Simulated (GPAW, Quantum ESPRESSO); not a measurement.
# Near-edge structure at the O K edge of LaGaO3 (Pm-3m), part 2 of 4

Do two independent programs agree on the O K edge of LaGaO3 (Pm-3m)? The same cell and functional are run with XSpectra and with GPAW.

Quantum ESPRESSO 7.5 and GPAW 26.7.0; core-hole supercells, plane-wave PAW LDA.

So far. Step 2 (The field without a hole (Quantum ESPRESSO)): The mesh shows a gap of 3.34 eV, so the hole is first treated in a charged cell, without the excited electron. Step 3 (Spectrum without a core hole, O atom 3 (Quantum …): Main maxima below 24 eV (height): 4.1 eV (2.19), 9.6 eV (1.77), 11.0 eV (1.60), 12.0 eV (1.67), 19.3 eV (0.84) and 21.7 eV (0.47). A K edge sees empty p states on the absorber.

**6. The atom with a core hole (Quantum ESPRESSO)**

Level of this step: all-electron atom with a core hole and its PAW potential, LDA, scalar-relativistic (Quantum ESPRESSO).

The final state has one core electron fewer, so a PAW data set is made for an atom with that hole.

Input file O.lda-n-kjpaw-1sch.ld1.in:

```
&input
   title='O', zed=8., rel=1, iswitch=3, dft='PZ',
   config='1s1 2s2 2p5'
/
&inputp
   file_pseudopw='O.lda-n-kjpaw-1sch.UPF', author='',
   lpaw=.true.,
   pseudotype=3,
   lloc=-1,
   rcloc=1.1,
   which_augfun='PSQ',
   rmatch_augfun_nc=.true.,
   nlcc=.true.,
   new_core_ps=.true.,
   rcore=0.7,
   tm=.true.,
   zval=7,
   lgipaw_reconstruction=.true., use_paw_as_gipaw=.true.
/
4
2S  1  0  2.00  0.00  1.00  1.30  0.0
2S  1  0  0.00  1.00  1.00  1.30  0.0
2P  2  1  5.00  0.00  0.90  1.35  0.0
2P  2  1  0.00  0.05  0.90  1.35  0.0
```

Started as:

```sh
ld1.x < O.lda-n-kjpaw-1sch.ld1.in > O.lda-n-kjpaw-1sch.ld1.out
```

Log:

```text
     [... banner and references ...]
PAW data will be used for GIPAW calculation
     --------------------------- All-electron run ----------------------------

     O
     scalar relativistic calculation

     atomic number is  8.00
     dft =PZ   lsd =0 sic =0 latt =0  beta=0.20 tr2=1.0E-14
     Exchange-correlation= PZ
                           (   1   1   0   0   0   0   0)
     mesh =1095 r(mesh) =  99.04343 a.u. xmin = -7.00 dx = 0.01250
     1 Ry =  13.60569312 eV, c = 137.03599908

     n l     nl                  e(Ry)          e(Ha)          e(eV)
     1 0     1S 1( 1.00)       -41.9355       -20.9678      -570.5619
     2 0     2S 1( 2.00)        -1.9275        -0.9637       -26.2246
     2 1     2P 1( 5.00)        -0.8665        -0.4332       -11.7888

     final scf error:  4.0E-15 reached in  24 iterations

     Etot =    -110.050736 Ry,     -55.025368 Ha,   -1497.316544 eV

     Ekin =     109.503055 Ry,      54.751527 Ha,    1489.864957 eV
     Encl =    -270.735536 Ry,    -135.367768 Ha,   -3683.544616 eV
     Eh   =      63.959833 Ry,      31.979916 Ha,     870.217855 eV
     Exc  =     -12.778088 Ry,      -6.389044 Ha,    -173.854739 eV

     normalization and overlap integrals

     s(1S/1S) =  1.000000  <r> =   0.1934  <r2> =    0.0503  r(max) =   0.1266
     s(1S/2S) = -0.000240
     s(2S/2S) =  1.000000  <r> =   1.0741  <r2> =    1.4086  r(max) =   0.8151
     s(2P/2P) =  1.000000  <r> =   1.0981  <r2> =    1.6070  r(max) =   0.7104

     ------------------------ End of All-electron run ------------------------

     --------------------- Generating PAW atomic setup --------------------

      Generating local potential from pseudized AE potential:
      Matching radius rcloc =   1.1000

[...]
(   1   1   0   0   0   0   0)
     mesh =1095 r(mesh) =  99.04343 a.u. xmin = -7.00 dx = 0.01250
     1 Ry =  13.60569312 eV, c = 137.03599908

     n l     nl                  e(Ry)          e(Ha)          e(eV)
[...]
final scf error:  4.0E-15 reached in  24 iterations

     Etot =    -110.050736 Ry,     -55.025368 Ha,   -1497.316544 eV

     Ekin =     109.503055 Ry,      54.751527 Ha,    1489.864957 eV
     Encl =    -270.735536 Ry,    -135.367768 Ha,   -3683.544616 eV
     Eh   =      63.959833 Ry,      31.979916 Ha,     870.217855 eV
     Exc  =     -12.778088 Ry,      -6.389044 Ha,    -173.854739 eV

     normalization and overlap integrals

     s(1S/1S) =  1.000000  <r> =   0.1934  <r2> =    0.0503  r(max) =   0.1266
     s(1S/2S) = -0.000240
     s(2S/2S) =  1.000000  <r> =   1.0741  <r2> =    1.4086  r(max) =   0.8151
     s(2P/2P) =  1.000000  <r> =   1.0981  <r2> =    1.6070  r(max) =   0.7104

     ------------------------ End of All-electron run ------------------------

     ---------------------- Testing the pseudopotential ----------------------

     O
     scalar relativistic calculation

     atomic number is  8.00   valence charge is  7.00
     dft = SLA  PZ   NOGX NOGC   lsd =0 sic =0 latt =0  beta=0.20 tr2=1.0E-14
     mesh =1095 r(mesh) =  99.04343 xmin = -7.00 dx = 0.01250

     n l     nl             e AE (Ry)        e PS (Ry)    De AE-PS (Ry)
     1 0     2S   1( 2.00)       -1.92747       -1.92748        0.00000
     2 1     2P   1( 5.00)       -0.86646       -0.86647        0.00001

     eps = 5.7E-18  iter =  4

     Etot =    -110.050736 Ry,     -55.025368 Ha,   -1497.316544 eV
     Etotps =   -50.907907 Ry,     -25.453954 Ha,    -692.637362 eV

     Ekin =      48.297585 Ry,      24.148792 Ha,     657.122117 eV
     Encl =    -128.150435 Ry,     -64.075217 Ha,   -1743.575486 eV
     Ehrt =      41.723026 Ry,      20.861513 Ha,     567.670689 eV
     Ecxc =     -12.778083 Ry,      -6.389042 Ha,    -173.854681 eV
     (Ecc =      -0.066544 Ry,      -0.033272 Ha,      -0.905381 eV)

     ---------------------- End of pseudopotential test ----------------------
```

The job ended after 0.6 s (1 MPI rank of Arm Neoverse V1, shared host; peak memory 0.16 GiB).

Removing the core electron and adding it to the valence shell costs the free atom 530.6 eV.

**7. Supercell with FCH, O atom 3 (Quantum ESPRESSO)**

The holes are 5.5 Å apart. The excited electron is left out and a uniform background balances the charge.

Input file scf.in:

```
&control
   calculation='scf', prefix='x', pseudo_dir='../pp', outdir='tmp', tprnfor=.true.
/
&system
   ibrav=0, nat=10, ntyp=4, nbnd=46
   ecutwfc=75, ecutrho=560
   occupations='fixed'
   tot_charge=1
/
&electrons
   conv_thr=1.0e-07, electron_maxstep=120
   mixing_beta=0.5
/
ATOMIC_SPECIES
La 1.0 La.lda-spfn-kjpaw.UPF
Ga 1.0 Ga.lda-dnl-kjpaw.UPF
O0 1.0 O.lda-n-kjpaw-1sch.UPF
O 1.0 O.lda-n-kjpaw.UPF
CELL_PARAMETERS angstrom
  3.91345600 0.00000000 3.91345600
  0.00000000 3.91345600 3.91345600
  -3.91345600 0.00000000 3.91345600
ATOMIC_POSITIONS crystal
La   0.25000000 0.50000000 0.75000000
La   0.75000000 0.50000000 0.25000000
Ga   0.00000000 0.00000000 0.00000000
Ga   0.50000000 0.00000000 0.50000000
O0   0.25000000 0.00000000 0.75000000
O    0.75000000 0.00000000 0.25000000
O    0.25000000 0.00000000 0.25000000
O    0.75000000 0.00000000 0.75000000
O    0.75000000 0.50000000 0.75000000
O    0.25000000 0.50000000 0.25000000
K_POINTS automatic
5 5 5 0 0 0
```

Started as:

```sh
OMP_NUM_THREADS=1 mpirun --oversubscribe --bind-to none -np 4 pw.x -nk 4 -in scf.in > scf.out
```

Log:

```text
     [... banner and references ...]
[banner, memory and clock lines left out]
using ibrav=0 with symmetry is DISCOURAGED, use correct ibrav instead

     G-vector sticks info

     bravais-lattice index     =            0
     lattice parameter (alat)  =      10.4586  a.u.
     unit-cell volume          =     808.9245 (a.u.)^3
     number of atoms/cell      =           10
     number of atomic types    =            4
     number of electrons       =        84.00
     number of Kohn-Sham states=           46
     kinetic-energy cutoff     =      75.0000  Ry
     charge density cutoff     =     560.0000  Ry
     scf convergence threshold =      1.0E-07
     mixing beta               =       0.5000
     number of iterations used =            8  plain     mixing
     Exchange-correlation= SLA  PZ   NOGX NOGC
                           (   1   1   0   0   0   0   0)

     celldm(1)=  10.458618  celldm(2)=   0.000000  celldm(3)=   0.000000
     celldm(4)=   0.000000  celldm(5)=   0.000000  celldm(6)=   0.000000

     crystal axes: (cart. coord. in units of alat)
               a(1) = (   0.707107   0.000000   0.707107 )
               a(2) = (   0.000000   0.707107   0.707107 )
               a(3) = (  -0.707107   0.000000   0.707107 )

     reciprocal axes: (cart. coord. in units 2 pi/alat)
               b(1) = (  0.707107 -0.707107  0.707107 )
               b(2) = (  0.000000  1.414214 -0.000000 )
               b(3) = ( -0.707107 -0.707107  0.707107 )

     PseudoPot. #1 for La:     Pseudo is Projector augmented-wave + core cor, Zval = 11.0

     PseudoPot. #2 for Ga:     Pseudo is Projector augmented-wave + core cor, Zval = 13.0

     ../pp/O.lda-n-kjpaw-1sch.UPF
[...]
total energy              =   -1692.43138369 Ry
     estimated scf accuracy    <       0.00000014 Ry

     iteration # 14     ecut=    75.00 Ry     beta= 0.50
     Davidson diagonalization with overlap
     ethr =  1.28E-10,  avg # of iterations =  4.9

     End of self-consistent calculation

          k = 0.0000 0.0000 0.0000 (  8801 PWs)   bands (ev):

   -19.6321 -19.4759 -10.2456  -6.2220  -5.1949  -5.1554  -5.1554  -4.8580
    -3.7384  -3.7384  -3.5373  -3.1067  -3.1067  -3.0463  -2.0577  -1.8426
    -1.5570  -1.5570  -1.5401  -1.5401  -1.4752  -1.4518  -0.6855  -0.4243
     1.8103   4.8388   4.8388   4.9904   7.0872   7.0872   9.1109   9.1394
     9.5038   9.5038   9.8015  10.3906  10.3906  10.9402  11.0845  11.1483
    11.1966  11.1966  13.7562  14.3389  14.4716  15.0775

     [... bands of 17 further k-points ...]

     highest occupied, lowest unoccupied level (ev):    11.1966   13.7562

!    total energy              =   -1692.43138372 Ry
     total all-electron energy =    -42573.896001 Ry
     estimated scf accuracy    <       0.00000004 Ry

     The total energy is the sum of the following terms:
     one-electron contribution =    -235.65795516 Ry
     hartree contribution      =     195.92345380 Ry
     xc contribution           =    -275.30425721 Ry
     ewald contribution        =    -484.84798197 Ry
     one-center paw contrib.   =    -892.54464318 Ry

     convergence has been achieved in  14 iterations

     Forces acting on atoms (cartesian axes, Ry/au):

     atom    1 type  1   force =    -0.00000000   -0.00000000    0.00000000
     atom    2 type  1   force =    -0.00000000   -0.00000000   -0.00000000
     atom    3 type  2   force =    -0.11595173    0.00000000   -0.00000000
[...]
atom    9 type  4   force =     0.00000000   -0.00000000    0.00000000
     atom   10 type  4   force =     0.00000000   -0.00000000    0.00000000

     Total force =     0.163981     Total SCF correction =     0.000102

     XML data file, charge density, pseudopotentials, collected wavefunctions
```

Run time: 2 min. Hardware: 4 MPI ranks; peak memory 0.63 GiB.

Energy with the hole: -579247.364 eV, cores included.

**8. Spectrum with FCH, O atom 3 (Quantum ESPRESSO)**

The Lanczos recursion gives the spectrum without computing empty bands; each polarisation needs a run of its own on the full k mesh. xe0 is set between filled and empty states, and states below it are cut. The file of filecore holds the core orbital, taken from the hole-free data set.

Input file xspectra.in:

```
&input_xspectra
   calculation='xanes_dipole', edge='K'
   prefix='x', outdir='tmp', xiabs=3, xe0=12.4764
   xonly_plot=.false., x_save_file='xanes.sav'
   xniter=3000, xcheck_conv=20, xerror=0.005
   xcoordcrys=.false., xepsilon(1)=1, xepsilon(2)=0, xepsilon(3)=0
/
&plot
   xnepoint=413, xemin=-10, xemax=45, terminator=.true., cut_occ_states=.true.
   xgamma=0.4
/
&pseudos
   filecore='../O.wfc'
/
&cut_occ
   cut_desmooth=0.1, cut_stepl=0.05, cut_stepu=0.05, cut_ierror=1e-5
/
6 6 6 0 0 0
```

xspectra_1.in, as its differences from xspectra.in of step 8:

```diff
@@ -5,3 +5,3 @@
    xniter=3000, xcheck_conv=20, xerror=0.005
-   xcoordcrys=.false., xepsilon(1)=1, xepsilon(2)=0, xepsilon(3)=0
+   xcoordcrys=.false., xepsilon(1)=0, xepsilon(2)=1, xepsilon(3)=0
 /
```

Started as:

```sh
OMP_NUM_THREADS=1 mpirun --oversubscribe --bind-to none -np 4 xspectra.x -nk 4 -in xspectra.in > xspectra.out
```

Log:

```text
     [... banner and references ...]
Reading input_file

     calculation: xanes_dipole

     xepsilon  [cartesian coordinates]:   1.000000   0.000000   0.000000

     xonly_plot: FALSE
        => complete calculation: Lanczos + spectrum plot

     filecore (core-wavefunction file): ../O.wfc

     main plot parameters:
        cut_occ_states: TRUE
        gamma_mode:  constant
        -> using xgamma [eV]:  0.40
        xemin [eV]: -10.00
        xemax [eV]:  45.00
        xnepoint:  413
        xe0 [eV]:  12.476400 (energy zero read in input file)

     WARNING: variable ef_r is obsolete

                      Reading SCF save directory: x.save

     tmp/x.save/

     Exchange-correlation= PZ
                           (   1   1   0   0   0   0   0)

     G-vector sticks info

                           Getting the Fermi energy

     From SCF save directory:
        ehomo [eV]:   11.1966 (highest occupied level)
        elumo [eV]:   13.7562 (lowest occupied level)
        ef    [eV]:   11.1966

     -> ef (in eV) will be written in x_save_file

                           Energy zero of the spectrum

     -> ef will NOT be used as energy zero of the spectrum
       (because xe0 read in input file)

     G-vector sticks info

     bravais-lattice index     =            0
     lattice parameter (alat)  =      10.4586  a.u.
     unit-cell volume          =     808.9245 (a.u.)^3
     number of atoms/cell      =           10
     number of atomic types    =            4
     number of electrons       =        84.00
     number of Kohn-Sham states=           46
     kinetic-energy cutoff     =      75.0000  Ry
     charge density cutoff     =     560.0000  Ry
     Exchange-correlation= PZ
                           (   1   1   0   0   0   0   0)

     celldm(1)=  10.458618  celldm(2)=   0.000000  celldm(3)=   0.000000
     celldm(4)=   0.000000  celldm(5)=   0.000000  celldm(6)=   0.000000

     crystal axes: (cart. coord. in units of alat)
               a(1) = (   0.707107   0.000000   0.707107 )
               a(2) = (   0.000000   0.707107   0.707107 )
               a(3) = (  -0.707107   0.000000   0.707107 )

     reciprocal axes: (cart. coord. in units 2 pi/alat)
               b(1) = (  0.707107 -0.707107  0.707107 )
               b(2) = (  0.000000  1.414214 -0.000000 )
               b(3) = ( -0.707107 -0.707107  0.707107 )

     PseudoPot. #1 for La:     Pseudo is Projector augmented-wave + core cor, Zval = 11.0

     PseudoPot. #2 for Ga:     Pseudo is Projector augmented-wave + core cor, Zval = 13.0

     ../pp/O.lda-n-kjpaw-1sch.UPF
     Pseudo is Projector augmented-wave + core cor, Zval =  7.0
     Shape of augmentation charge: PSQ
     Using radial grid of 1095 points,  4 beta functions with:
                l(1) =   0
                l(2) =   0
                l(3) =   1
                l(4) =   1
     Q(r) pseudized with 0 coefficients

     ../pp/O.lda-n-kjpaw.UPF
     Pseudo is Projector augmented-wave + core cor, Zval =  6.0
     Shape of augmentation charge: PSQ
     Using radial grid of 1095 points,  4 beta functions with:
                l(1) =   0
                l(2) =   0
                l(3) =   1
                l(4) =   1
     Q(r) pseudized with 0 coefficients

     atomic species   valence    mass     pseudopotential
     La               11.00     1.00000     La( 1.00)
     Ga               13.00     1.00000     Ga( 1.00)
     O0                7.00     1.00000     O ( 1.00)
     O                 6.00     1.00000     O ( 1.00)

     16 Sym. Ops., with inversion, found

   Cartesian axes

     site n.     atom                  positions (alat units)
         1        La     tau(   1) = (  -0.3535534   0.3535534   1.0606602  )
         2        La     tau(   2) = (   0.3535534   0.3535534   1.0606602  )
         3        Ga     tau(   3) = (   0.0000000   0.0000000   0.0000000  )
         4        Ga     tau(   4) = (   0.0000000   0.0000000   0.7071068  )
         5        O0     tau(   5) = (  -0.3535534   0.0000000   0.7071068  )
         6        O      tau(   6) = (   0.3535534   0.0000000   0.7071068  )
         7        O      tau(   7) = (   0.0000000   0.0000000   0.3535534  )
         8        O      tau(   8) = (   0.0000000   0.0000000   1.0606602  )
         9        O      tau(   9) = (   0.0000000   0.3535534   1.4142136  )
        10        O      tau(  10) = (   0.0000000   0.3535534   0.7071068  )

     number of k points=   216

     Number of k-points >= 100: set verbosity='high' to print them.

     Dense  grid:   180983 G-vectors     FFT dimensions: (  80,  80,  80)

     Smooth grid:    70913 G-vectors     FFT dimensions: (  60,  60,  60)

     The potential is recalculated from file :
     tmp/x.save/charge-density

     Starting wfcs are   82 atomic wfcs
     Checking if some PAW data can be deallocated...

               Reading core wavefunction file for the absorbing atom

     ../O.wfc successfully read

                              Attributing the PAW radii
                     for the absorbing atom [units: Bohr radius]

        PAW proj 1: r_paw(l= 0)= 1.95  (1.5*r_cut)
        PAW proj 2: r_paw(l= 0)= 1.95  (1.5*r_cut)
        PAW proj 3: r_paw(l= 1)= 2.03  (1.5*r_cut)
        PAW proj 4: r_paw(l= 1)= 2.03  (1.5*r_cut)

        NB: The calculation will not necessary use all these r_paw values.
            - For a edge in the electric-dipole approximation,
              only the r_paw(l=1) values are used.
            - For a K edge in the electric-quadrupole approximation,
              only the r_paw(l=2) values are used.

            - For a L2 or L3 edge in the electric-quadrupole approximation,

              all projectors (s, p and d) are used.

                          Starting XANES calculation
                     in the electric dipole approximation

     Method of calculation based on the Lanczos recursion algorithm
        - STEP 1: Construction of a kpoint-dependent Lanczos basis,
          in which the Hamiltonian is tridiagonal (each 'iter'
          corresponds to the calculation of one more Lanczos vector)
        - STEP 2: Calculation of the cross-section as a continued fraction
          averaged over the k-points.

     ... Begin STEP 1 ...

        Radial transition matrix element(s) used in the calculation of the
        initial vector of the Lanczos basis (|tilde{phi}_abs> normalized)
        | For PAW proj. (l=1) #1: radial matrix element =   0.161351071
        | For PAW proj. (l=1) #2: radial matrix element =   0.207521030

NB: the    54 k-point are not all listed below because npool=  4
        |-------------------------------------------------------------
        ! k-point #     1:  ( 0.0000,  0.0000,  0.0000),  0.0093,   1
        |-------------------------------------------------------------
 okvan= T
        |   Norm of the initial Lanczos vector: 0.11137243E+00
        |   Estimated error at iter     20:   1.00562456
        |   Estimated error at iter     40:   0.78550182
        |   Estimated error at iter     60:   0.77309948
        |   Estimated error at iter     80:   0.16855284
        |   Estimated error at iter    100:   0.01341536
[...]
!   => CONVERGED at iter    140 with error=  0.00085011
        |-------------------------------------------------------------
        ! k-point #     2:  (-0.1179, -0.1179,  0.1179),  0.0093,   1
        |-------------------------------------------------------------
 okvan= T
        |   Norm of the initial Lanczos vector: 0.11137258E+00
[...]
!   => CONVERGED at iter    380 with error=  0.00448599
        |-------------------------------------------------------------
     [... 51 further k-points ...]
        ! k-point #    54:  (-0.4714, -0.2357,  0.7071),  0.0093,   1
        |-------------------------------------------------------------
 okvan= T
        |   Norm of the initial Lanczos vector: 0.11137253E+00
[...]
|   Estimated error at iter    340:   0.00919907
        |   Estimated error at iter    360:   0.01600433
        |   Estimated error at iter    380:   0.00560411
        !   => CONVERGED at iter    400 with error=  0.00401583

     Results of STEP 1 successfully written in x_save_file
     x_save_file name:
     ->  xanes.sav
     x_save_file version:  2

     ... End STEP 1 ...

     ... Begin STEP 2 ...

     The spectrum is calculated using the following parameters:
        xe0 [eV]:   12.4764
        the occupied states are elimintate from the spectrum
        xemin [eV]: -10.00
        xemax [eV]:  45.00
        xnepoint:  413
        constant broadening parameter [eV]:    0.400
        Core level energy [eV]:  -543.1
         (from electron binding energy of neutral atoms in X-ray data booklet)

     Cross-section successfully written in xanes.dat

     ... End STEP 2 ...

                                END JOB XSpectra
```

Run time: 7.3 min. Hardware: 4 MPI ranks; peak memory 0.52 GiB; 29 min of CPU time.

The O K spectrum, O atom 3, full core hole (charged cell) (energy from the lowest empty level; intensity scaled to a mean of 1 over the first 20 eV; the points at xe0, where the cut of filled states can leave a spike, are interpolated):

| E (eV) | intensity |
| --- | --- |
| -2.0 | 0.05 |
| -1.5 | 0.06 |
| -1.0 | 0.08 |
| -0.5 | 0.11 |
| 0.0 | 0.16 |
| 0.5 | 0.30 |
| 1.0 | 0.61 |
| 1.5 | 0.91 |
| 2.0 | 1.03 |
| 2.5 | 1.52 |
| 3.0 | 2.08 |
| 3.5 | 2.50 |
| 4.0 | 1.75 |
| 4.5 | 1.31 |
| 5.0 | 1.05 |
| 5.5 | 0.80 |
| 6.0 | 0.71 |
| 6.5 | 0.61 |
| 7.0 | 0.74 |
| 7.5 | 0.95 |
| 8.0 | 1.29 |
| 8.5 | 1.76 |
| 9.0 | 2.16 |
| 9.5 | 1.67 |
| 10.0 | 1.36 |
| 10.5 | 1.31 |
| 11.0 | 1.45 |
| 11.5 | 1.29 |
| 12.0 | 1.08 |
| 12.5 | 1.01 |
| 13.0 | 1.07 |
| 13.5 | 0.89 |
| 14.0 | 0.59 |
| 14.5 | 0.45 |
| 15.0 | 0.40 |
| 15.5 | 0.37 |
| 16.0 | 0.33 |
| 16.5 | 0.31 |
| 17.0 | 0.42 |
| 17.5 | 0.58 |
| 18.0 | 0.67 |
| 18.5 | 0.75 |
| 19.0 | 0.81 |
| 19.5 | 0.76 |
| 20.0 | 0.63 |
| 20.5 | 0.54 |
| 21.0 | 0.51 |
| 21.5 | 0.52 |
| 22.0 | 0.47 |
| 22.5 | 0.38 |
| 23.0 | 0.37 |
| 23.5 | 0.41 |
| 24.0 | 0.47 |
| 24.5 | 0.52 |
| 25.0 | 0.55 |
| 25.5 | 0.62 |
| 26.0 | 0.55 |
| 26.5 | 0.52 |
| 27.0 | 0.55 |
| 27.5 | 0.64 |
| 28.0 | 0.76 |
| 28.5 | 0.96 |
| 29.0 | 1.18 |
| 29.5 | 1.09 |
| 30.0 | 0.92 |
| 30.5 | 0.92 |
| 31.0 | 0.95 |
| 31.5 | 1.09 |
| 32.0 | 1.11 |

Main maxima below 24 eV (height): 3.5 eV (2.50), 8.9 eV (2.19), 11.1 eV (1.46), 13.0 eV (1.07) and 19.2 eV (0.81). 

The hole costs E(hole) − E(ground) = 520.53 eV, and the lowest empty level of the hole cell lies at 13.76 eV, which puts the zero at 534.28 eV. One term is added: -8.83 eV, since the hole is spin-paired here and a spin-polarised one costs that much less in the free atom (computed apart). The photon energy is then 525.45 eV. The functional and the charged cell's background leave an error in such absolute values: in the free atom LDA prices this hole 4.1 eV below PBE (computed apart), and PBE is itself good to a few eV.

[end of part 2 of 4]

[Banner, clock and machine lines of the logs are left out without a mark of their own.]

[Logs are printed without paths, hosts, clocks, repeated set-up lines and the standing remarks that a program may print on its own settings, such as how far it seeks lower states.]

[Hosts, paths, dates, database ids (printed as entryN), source tags and the programs' standing remarks are cut or masked in the printed files.]

[Lists of maxima count a maximum above −3 eV only where it reaches 4 % of the highest in the window and stands out from its surroundings by 2 % of it (1.5 % where it reaches 55 %); shoulders and weaker maxima are passed over, and of the rest the first, up to two pre-edge ones and the few strongest are named.]
